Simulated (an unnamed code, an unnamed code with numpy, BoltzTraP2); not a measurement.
## LiTlCl2 (invented, alpha-NaFeO2 type): electron mobility, acoustic against temperature, fitted and tested on a withheld row

System: LiTlCl2 (invented, alpha-NaFeO2 type), 1 Li, 1 Tl and 2 Cl in the cell, space group R-3m. Cell as run: a = 7.432, b = 7.432, c = 7.432 Å, angles 30.1, 30.1, 30.1°, 4 atoms. From the study “What limits the mobility in LiTlCl2 (invented, alpha-NaFeO2 type)”.

Method: DFT PBEsol, scalar-relativistic, plane waves, PAW (unnamed code). Settings shared by all rows: cutoff 420 eV. The relaxation-time mobilities include in-scattering, computed again from the inputs after a first pass without it. The continuum model cannot tell whether a carrier traps itself on a few atoms, as holes do in many halides and oxides. Two models stand side by side: the polaron model dresses the carrier and counts polar modes alone, while the relaxation-time model keeps the bare mass and adds acoustic and impurity scattering, so their mobilities need not agree. Hellwarth's formula also reads low where kT is well under the phonon energy, by about 3kT/2ħω. These are closed-form models on parabolic, isotropic bands, good for trends.

Models at n = N_ionised = 1e16 cm^-3; no intervalley or optical deformation scattering.

Computed values, one withheld:

```csv
temperature (K),"electron mobility, acoustic (cm²/Vs)"
100,3460
150,1880
200,1220
300,666
400,432
500,?
700,187
```

**Question.** Choose a law, fit it, and give the withheld electron mobility, acoustic (temperature = 500 K).

**Law.** Phonon-limited mobilities often follow a power of the temperature over a limited range, a straight line of ln μ against ln T. Only rows from 200 K up are used. In symbols, ln μ = c0 + c1 ln T, with electron mobility, acoustic in cm²/Vs.

**Fit.** Least squares on 4 rows: the means are 5.88617 for ln T and 6.22685 for ln μ; the sums about the means are Sxx = 0.832076 and Sxy = -1.24602. So c1 = Sxy/Sxx = -1.4975 and c0 = 6.22685 − c1 × 5.88617 = 15.041.

```csv
temperature (K),ln T,ln μ,computed,fit,computed − fit
200,5.2983,7.1066,1220,1220.2,-0.2
300,5.7038,6.5013,666,664.8,1.2
400,5.9915,6.0684,432,432.1,-0.1
700,6.5511,5.2311,187,186.9,0.1
```

The exponent is c1 = -1.5, so μ goes as T^-1.5 over this range. This recovers the T^(−3/2) law that the deformation-potential formula has built in.

**Prediction.** At temperature = 500 K, ln T = 6.2146, the fit gives ln μ = 5.7346, so the law predicts 309.4 cm²/Vs. The computed value is 309 cm²/Vs, within one unit of its last digit of the prediction. The row lies between fitted rows, so this is an interpolation.

Wall times in the study that this comes from, which may hold more runs than are used here (PBEsol, LiTlCl2, 4 atoms), all on 2 threads of Intel Xeon Platinum 8375C at 2.90GHz (Ice Lake), shared host:

| program | run | k-mesh | cutoff | dense mesh | runs | wall time |
| --- | --- | --- | --- | --- | --- | --- |
| unnamed code | SCF | 6×6×6 | 420 eV | – | 2 | 1.6 to 3 s each |
| unnamed code | cell relaxation | 6×6×6 | 420 eV | – | 1 | 11 s |
| unnamed code | cell relaxation | 9×9×9 | 420 eV | – | 2 | 11 to 13 s each |
| unnamed code | SCF, dense-mesh levels and bands, from a saved state | 9×9×9 | 420 eV | 18×18×18 | 1 | 19 s |
| unnamed code | SCF and states at listed k-points, from a saved state | 9×9×9 | 420 eV | – | 3 | 4 to 7.5 s each |
| BoltzTraP2 | BoltzTraP2 interpolation and integration | – | – | 18×18×18 | 1 | 11 s |
| unnamed code | relaxation of atoms and states at listed k-points | 6×6×6 | 420 eV | – | 6 | 5.9 to 11 s each |
| unnamed code | relaxation of atoms | 6×6×6 | 420 eV | – | 1 | 4.8 s |
| unnamed code | DFPT phonons | 9×9×9 | 420 eV | – | 1 | 5 min |

[Launcher and loader lines and one remark on files are left out of these logs.]

[Logs are printed without paths, hosts, clocks, repeated set-up lines and the standing remarks that a program may print on its own settings, such as how far it seeks lower states.]

[Hosts, paths, dates, database ids (printed as entryN), source tags and the programs' standing remarks are cut or masked in the printed files.]
